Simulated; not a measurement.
# Simulated STM of W(110)-(rectangular two-atom cell)-N, top site, part 2 of 2

Aim: Tersoff-Hamann images and vacuum spectra of W(110)-(rectangular two-atom cell)-N, top site.

Plane-wave DFT, PBE-D3(BJ), built-in PAW (the session's first sound run).

So far. Step 2 (Relaxing the slab): The work function of the upper face is 7.20 eV.

## (3) Band densities for the images (continued)

Band density in the ca plane at fractional y = 0.000, with atoms of W and N within 0.2 Å of it.

Values in Å⁻³, 7 rows by 16 columns, each cell a mean:
```
0.05 0.03 0.00 0.00 0.01 0.02 0.01 0.01 0.00 0.00 0.00 0.00 0.00 0.00 0.00 0.00
0.02 0.01 0.01 0.00 0.01 0.01 0.01 0.01 0.00 0.00 0.00 0.00 0.00 0.00 0.00 0.00
0.02 0.01 0.01 0.01 0.01 0.01 0.01 0.02 0.03 0.04 0.00 0.00 0.00 0.00 0.00 0.00
0.02 0.01 0.02 0.02 0.01 0.02 0.01 0.02 0.07 0.11 0.01 0.00 0.00 0.00 0.00 0.00
0.02 0.01 0.01 0.01 0.01 0.01 0.01 0.01 0.02 0.02 0.00 0.00 0.00 0.00 0.00 0.00
0.03 0.01 0.01 0.00 0.01 0.01 0.01 0.01 0.00 0.00 0.00 0.00 0.00 0.00 0.00 0.00
0.05 0.04 0.00 0.00 0.02 0.02 0.01 0.01 0.00 0.00 0.00 0.00 0.00 0.00 0.00 0.00
```
Columns run along c (16.0 Å, from fractional 0.31 to 0.93 of the cell), rows up along a (4.5 Å). Atoms in or near the plane, at fractional coordinates: W at (0.33, 0.00), W at (0.41, 0.50), W at (0.50, 0.00), W at (0.59, 0.50), N at (0.65, 0.50).

Band density in the ca plane at fractional y = 0.000, with atoms of W and N within 0.2 Å of it.

Values in units of 1e-1 Å⁻³, 7 rows by 16 columns, each cell a mean:
```
1.3 0.8 0.1 0.2 0.6 0.6 0.3 0.3 0.2 0.0 0.0 0.0 0.0 0.0 0.0 0.0
0.7 0.2 0.2 0.2 0.2 0.4 0.2 0.4 0.3 0.2 0.0 0.0 0.0 0.0 0.0 0.0
0.6 0.3 0.5 0.4 0.2 0.3 0.3 0.5 1.3 2.2 0.2 0.0 0.0 0.0 0.0 0.0
0.5 0.4 0.7 0.6 0.2 0.4 0.5 0.8 3.3 6.2 0.3 0.0 0.0 0.0 0.0 0.0
0.6 0.3 0.4 0.3 0.2 0.3 0.2 0.5 0.8 1.0 0.1 0.0 0.0 0.0 0.0 0.0
0.8 0.3 0.2 0.2 0.2 0.4 0.2 0.4 0.2 0.1 0.0 0.0 0.0 0.0 0.0 0.0
1.4 0.9 0.1 0.2 0.7 0.6 0.3 0.3 0.2 0.0 0.0 0.0 0.0 0.0 0.0 0.0
```
Columns run along c (16.0 Å, from fractional 0.31 to 0.93 of the cell), rows up along a (4.5 Å). Atoms in or near the plane, at fractional coordinates: W at (0.33, 0.00), W at (0.41, 0.50), W at (0.50, 0.00), W at (0.59, 0.50), N at (0.65, 0.50).

By hand: a state at energy E under a flat barrier decays with κ = 0.512 √(barrier in eV) Å⁻¹. For the window at +0.05 V the mean barrier is 7.20 − (+0.03) = 7.17 eV, so κ = 1.37 Å⁻¹ for states at the zone centre; the fit gives 1.51 Å⁻¹. It is larger, as for states with momentum along the surface, which decay faster.

Over the biases and setpoints the corrugation runs from 0.33 to 1.5 Å.

## (4) The same run with other settings

A run with a changed input: it repeats the earlier run that gave the images with kpoints.mp_grid.grid from [14, 20, 1] to [4, 5, 1]; its output block differs too.

input.yaml reads:

```yaml
crystal:
  lattice:
    - [4.4689148571, 0.0, 0.0]
    - [0.0, 3.16, 0.0]
    - [0.0, 0.0, 26.079515379]
  atoms:
    - { symbol: W, position: [0.0, 0.0, 0.3259263018] }
    - { symbol: W, position: [0.5, 0.5, 0.3259263018] }
    - { symbol: W, position: [0.0, 0.5, 0.4116049425] }
    - { symbol: W, position: [0.5, 0.0, 0.4116049425] }
    - { symbol: W, position: [0.0, 0.0, 0.4993275079] }
    - { symbol: W, position: [0.5, 0.5, 0.4952236046] }
    - { symbol: W, position: [0.0, 0.5, 0.5826392964] }
    - { symbol: W, position: [0.5, 0.0, 0.5855108961] }
    - { symbol: "N", position: [0.5, 0.0, 0.6529587632] }
kpoints:
  mp_grid: { grid: [4, 5, 1] }
hamiltonian:
  xc: pbe
  dispersion: d3bj
scf:
  occupations: { method: fermi_dirac, width: 0.05 }
  convergence: { dr2_threshold: 1.0e-09 }
  n_extra_bands: 20
efield:
  axis: 3
  dipole_correction: true
  ramp_position: 0.97
  ramp_width: 0.06
output:
  band_densities: [{ e_range: [-0.4, 0] }, { e_range: [0, 0.4] }]
  write_potential: true
  write_density: true
  volumetric_format: npy
```

Command:

```bash
> dft run input.yaml --threads 2 --pin off --max-ram 3072MiB --backend cpu --events-out ev --progress --plain --runs-dir out
```

Wall time 34 s (2 threads of Arm Neoverse N1, shared host); peak memory 0.75 GiB.

```csv
quantity,this run,earlier run,difference
"work function, upper face (eV)",7.180,7.197,-0.017
"work function, lower face (eV)",4.826,4.928,-0.10
dipole along the normal (e·Å),-0.1836,-0.1771,-0.0066
decay constant at -0.4 V (Å⁻¹),1.654,1.628,0.026
"corrugation at -0.4 V, setpoint from 2.5 Å (Å)",0.8533,1.048,-0.19
decay constant at +0.4 V (Å⁻¹),1.592,1.519,0.072
"corrugation at +0.4 V, setpoint from 2.5 Å (Å)",1.057,0.7869,0.27
```

What moves beyond 0.01 in its unit (for the dipole 0.5 % and 5e-5 e·Å, for corrugations under 0.1 Å a tenth of their size): corrugation at +0.4 V, setpoint from 2.5 Å (+0.27 Å), corrugation at -0.4 V, setpoint from 2.5 Å (-0.195 Å), work function, lower face (-0.101 eV), dipole along the normal (-0.00657 e·Å) and decay constant at +0.4 V (+0.0724 Å⁻¹), among others.

The change shows in the results, which are not taken further.

## (5) Summary of results

| Item | Value |
| --- | --- |
| work function | 7.20 eV |
| filled states, sample bias -0.05 V, setpoint the mean density at 4 Å | corrugation 1.5 Å, highest over N |
| filled states, sample bias -0.4 V, setpoint the mean density at 2.5 Å | corrugation 1.0 Å, highest over N |
| filled states, sample bias -0.4 V, setpoint the mean density at 4 Å | corrugation 0.63 Å, highest over N |
| filled states, sample bias -1.2 V, setpoint the mean density at 2.5 Å | corrugation 1.3 Å, highest over N |
| filled states, sample bias -1.2 V, setpoint the mean density at 4 Å | corrugation 0.58 Å, highest over N |
| empty states, sample bias +0.05 V, setpoint the mean density at 2.5 Å | corrugation 0.77 Å, highest over N |
| empty states, sample bias +0.05 V, setpoint the mean density at 4 Å | corrugation 0.39 Å, highest over N |
| empty states, sample bias +0.4 V, setpoint the mean density at 2.5 Å | corrugation 0.79 Å, highest over N |
| empty states, sample bias +0.4 V, setpoint the mean density at 4 Å | corrugation 0.44 Å, highest over N |
| empty states, sample bias +1.2 V, setpoint the mean density at 2.5 Å | corrugation 0.61 Å, highest over N |
| empty states, sample bias +1.2 V, setpoint the mean density at 4 Å | corrugation 0.33 Å, highest over N |

What this shows: The bright spots lie over N in the filled states and over N in the empty states, with corrugations from 0.33 to 1.5 Å. Between 3 and 5 Å the density falls as exp(−2κz) with κ from 1.46 to 1.75 Å⁻¹, so the current drops by a factor of 18 to 33 per ångström. Windows of 0.1 eV or less hold few states of the mesh, so their images are sensitive to sampling. The Tersoff-Hamann model takes an s-wave tip and leaves out forces between tip and sample. Images nearer than 3 Å are at the edge of what it can describe. The in-plane cell was held at the value typed in, not relaxed. Spin-orbit coupling is left out, which matters for the bands of elements this heavy.

[Logs are printed without paths, hosts, clocks, repeated set-up lines and the standing remarks that a program may print on its own settings, such as how far it seeks lower states.]

[Hosts, paths, dates, database ids (printed as entryN), source tags and the programs' standing remarks are cut or masked in the printed files.]
